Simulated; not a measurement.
# What other settings do to the phonons of LiCl(001) slab, 2 layers, part 2 of 2

Wanted: the effect of changed and faulty phonon settings on LiCl(001) slab, 2 layers.

DFT LDA, scalar-relativistic, plane waves, PAW; PAW set soft_1.

So far, highest frequency on the path or at a solved wavevector (cm⁻¹): step 3 (phonons on a q mesh) 444.

**4. Test: a path without a q mesh**

The change under test: a path without a q mesh. Against the base run the input also has a cap on SCF iterations.

This step: DFT LDA, scalar-relativistic, plane waves, PAW.

The input, input.yaml:

```yaml
crystal:
  lattice:
    - [2.4113272058, 2.4113272058, 0.0]
    - [-2.4113272058, 2.4113272058, 0.0]
    - [0.0, 0.0, 28.94003068]
  atoms:
    - { symbol: Cl, position: [0.5, 0.5, 0.2230463479] }
    - { symbol: Cl, position: [0.0, 0.0, 0.3149627569] }
    - { symbol: Li, position: [0.0, 0.0, 0.2319956237] }
    - { symbol: Li, position: [0.5, 0.5, 0.3060134811] }
  periodic: [true, true, false]
kpoints:
  mp_grid: { grid: [8, 8, 1] }
hamiltonian:
  xc: lda
  pseudopotentials: { kind: paw, paw: { folder: soft_1 }, xc_functional: pbe }
scf:
  occupations: { method: fixed }
  max_iter: 80
output:
  eigenvalues: true
phonons:
  method: dfpt
  qpath: { path: [[0, 0, 0], [0.5, 0, 0]], npoints: 10 }
```

Launch:

```sh
$ dft run input.yaml --threads 8 --pin off --max-ram 16384MiB --backend cpu --events-out ev --progress --plain --runs-dir out
```

Numbers of over 12 decimals in the logs are rounded to 6 here.

What it wrote:

```text
Error: invalid value for `phonons.qpath`: set with method: dfpt but no qmesh — the dispersion is interpolated from the force constants that qmesh's solves give; without qmesh the run has at most the zone centre's force constants, and it interpolates nothing from them; set qmesh ([4, 4, 4], say), the mesh of wave vectors that is solved, alongside qpath
```

Wall time 0.02 s (8 threads of Arm Neoverse V1, shared host); peak memory 0.033 GiB.

The input was rejected at the start.

The program's message: “Error: invalid value for `phonons.qpath`: set with method: dfpt but no qmesh — the dispersion is interpolated from the force constants that qmesh's solves give; without qmesh the run has at most the z …”

The fault put into the input: a path without a q mesh.

**5. Test: Fermi-Dirac smearing 0.025 eV**

The change under test: Fermi-Dirac smearing 0.025 eV. Smearing changes how the states near the Fermi level or the gap screen a displacement. Against the base run the input also has a 2×2×1 q mesh.

This step: DFT LDA, scalar-relativistic, plane waves, PAW; PAW set soft_1.

input.yaml, the sections that differ from step 4:

```yaml
scf:
  occupations: { method: fermi_dirac, width: 0.025 }
phonons:
  method: dfpt
  qmesh: [2, 2, 1]
  temperatures: { t_max: 1000, t_step: 50 }
  qpath:
    path: [[0.0, 0.0, 0.0], [0.0, 0.5, 0.0], [0.5, 0.5, 0.0], [0.0, 0.0, 0.0]]
    npoints: 10
  dielectric: false
# crystal, kpoints, hamiltonian, output: as in step 4
```

What it wrote:

```text
[...]
Crystal: 4 atoms, lattice volume = 336.544 Å³
Basis set: ecut = 420 eV, 6581 PW (Γ), exchange–correlation on 48×48×400 points (8 copies of the dense FFT grid, shifted against one another)
Bands: 14, of which v1, the nominal top of the filled ones, is band 10 counted from 1 (9 counted from 0)
Symmetry: 16 space group operations
k-points: 15 of 64 (irreducible under 8 space group operations)
[...]
SCF iter   1: F=—  HF=-2499.135492 eV  |F-HF|=—  |Δ(HF+E_count)|=         —  Δρ=1.14e-2  dr2=1.40e0  ethr=3.10e-3  ⟨swp⟩=18.8  Hψ=2713  notcnv=0
[...]
SCF iter  10: F=-2498.624296 eV  HF=-2498.624296 eV  |F-HF|=1.41e-11  |Δ(HF+E_count)|=  2.05e-10  Δρ=3.02e-8  dr2=4.09e-12  ethr=1.00e-12  ⟨swp⟩=12.1  Hψ=2033  notcnv=0
SCF 1 converged in 10 iterations: F = -2498.624296 eV  dr2 = 4.09e-12
[...]
SCF converged after 10 iterations
Free energy (F): -2498.624296 eV
[...]
Internal energy: -2498.624296 eV  (E = F + TS)
E sigma→0 (E₀):  -2498.624296 eV
Fermi energy:    -4.260996 eV
[...]
--- Band table (eV; the first three rows and the last of 15) ---
  k-point 0: bands = [... 6 lower, -8.0585, -7.9635, -7.4651, -7.4651, -1.3048 (-1.3048°), -0.7701 (-0.7706°), 0.3014, 0.4416]
  k-point 1: bands = [... 6 lower, -7.9806, -7.8548, -7.7955, -7.4220, -1.0213 (-1.0213°), -0.6867 (-0.6870°), 0.5156, 0.5963]
  k-point 2: bands = [... 6 lower, -8.5739, -7.7726, -7.7632, -7.3238, -0.6050 (-0.6050°), -0.3567 (-0.3567°), 0.9476, 1.0226]
  k-point 14: bands = [... 6 lower, -9.3327, -9.3327, -8.0600, -8.0600, 0.6424, 0.6424, 1.2435, 1.2435]
  ° read free of the cell's end (the report's vacuum.weakly_bound_levels)
[...]
ASR residual: 2.700e-5 → 0.000e0 eV/Å²; symmetrization residual: 2.305e-6 eV/Å²
[...]
ASR residual per site (eV/Å²): 2.62e-5 2.70e-5 3.65e-6 3.51e-6
[...]
--- Phonons (arbitrary-q DFPT): 3 irreducible q on the 2×2×1 mesh ---
[...]
interpolated dispersion: 31 rows × 12 modes
[...]
zero-point energy: 0.163855 eV/cell   skipped modes (ω ≤ 0): 5, of them read as no rigid motion or as one in doubt: 2 (2.469e-2 modes/cell left out, lowest -4.23 cm⁻¹)   left out of the sums: 2.83e-3 of the cell's modes: C_V's classical limit lies that fraction below 3 k_B per atom; for a crystal, a wire or a layer, F and S can be off by more, and a phonons.interpolated_qmesh denser along its periods is the remedy for the sampling
```

Wall time 33 s (8 threads); peak memory 1 GiB.

Numbers from this step:

| Property | Result |
| --- | --- |
| sum-rule residual before enforcement | 2.70e-5 eV/Å² |
| lowest frequency on the path | -4.629 cm⁻¹ |
| highest frequency on the path or at a solved wavevector | 422.8 cm⁻¹ |
| mean frequency | 220.8 cm⁻¹ |
| lowest mode on the q mesh (acoustic modes at Γ apart) | 102.1 cm⁻¹ |
| zero-point energy per atom | 40.96 meV |
| heat capacity at 300 K | 22.36 J/(mol atoms K) |
| vibrational entropy at 300 K | 27.85 J/(mol atoms K) |

Frequencies (cm⁻¹) solved at each irreducible wavevector; negative means imaginary. Frequencies by wavevector, by row:

| q in reciprocal lattice units | star | mode 1 | mode 2 | mode 3 | mode 4 | mode 10 | mode 11 | mode 12 |
| --- | --- | --- | --- | --- | --- | --- | --- | --- |
| 0 0 0 | 1 | 0 | 0 | 0 | 106.5 | 284.7 | 284.7 | 377.4 |
| 0 -0.5 0 | 2 | 110.4 | 110.4 | 121.1 | 121.1 | 268.2 | 422.8 | 422.8 |
| -0.5 -0.5 0 | 1 | 102.1 | 102.1 | 149.6 | 149.6 | 292.3 | 311.2 | 311.2 |

Without the LO-TO term. Patterns of degenerate modes are one choice out of their space. Modes at Γ, with each element's share of the kinetic energy:

| mode | frequency (cm⁻¹) | symmetry | Cl % | Li % |
| --- | --- | --- | --- | --- |
| 1 | 0.0 | acoustic | 84 | 16 |
| 2 | 0.0 | acoustic | 84 | 16 |
| 3 | 0.0 | acoustic | 84 | 16 |
| 4 | 106.5 | Eg | 87 | 13 |
| 5 | 106.5 | Eg | 87 | 13 |
| 6 | 168.6 | A1g | 99 | 1 |
| 7 | 275.0 | Eu | 16 | 84 |
| 8 | 275.0 | Eu | 16 | 84 |
| 9 | 280.2 | A1g | 1 | 99 |
| 10 | 284.7 | Eg | 13 | 87 |
| 11 | 284.7 | Eg | 13 | 87 |
| 12 | 377.4 | A2u | 16 | 84 |

With Fermi-Dirac smearing 0.025 eV the modes at Γ move by less than 0.1 cm⁻¹. The gap is many times the width, so the smearing changes the occupations by next to nothing.

**6. Results**

- highest optical mode at the zone centre (no LO-TO term), base: 377 cm⁻¹
- lowest optical zone-centre mode, base: 106 cm⁻¹
- highest optical mode at the zone centre (no LO-TO term), Fermi-Dirac smearing 0.025 eV: 377 cm⁻¹
- lowest optical zone-centre mode, Fermi-Dirac smearing 0.025 eV: 106 cm⁻¹

In words: With a path without a q mesh the run was refused at the start: a path without a q mesh. With Fermi-Dirac smearing 0.025 eV the modes at Γ move by less than 0.1 cm⁻¹. The gap is many times the width, so the smearing changes the occupations by next to nothing. In a sheet or slab the interpolated bending branch near Γ is rough, since the rotational sum rule isn't imposed. The interpolation holds no dipole term, so the longitudinal optical branches lack the steep rise from Γ that a polar sheet shows. Dielectric tensors refer to the cell with its vacuum. The PAW files were made for PBE and serve the other functionals too. The starting cell was built on a prototype and not taken from a measurement. These are harmonic frequencies at zero temperature: anharmonic shifts, linewidths and thermal expansion are left out.

[Logs are printed without paths, hosts, clocks, repeated set-up lines and the standing remarks that a program may print on its own settings, such as how far it seeks lower states.]

[Hosts, paths, dates, database ids (printed as entryN), source tags and the programs' standing remarks are cut or masked in the printed files.]
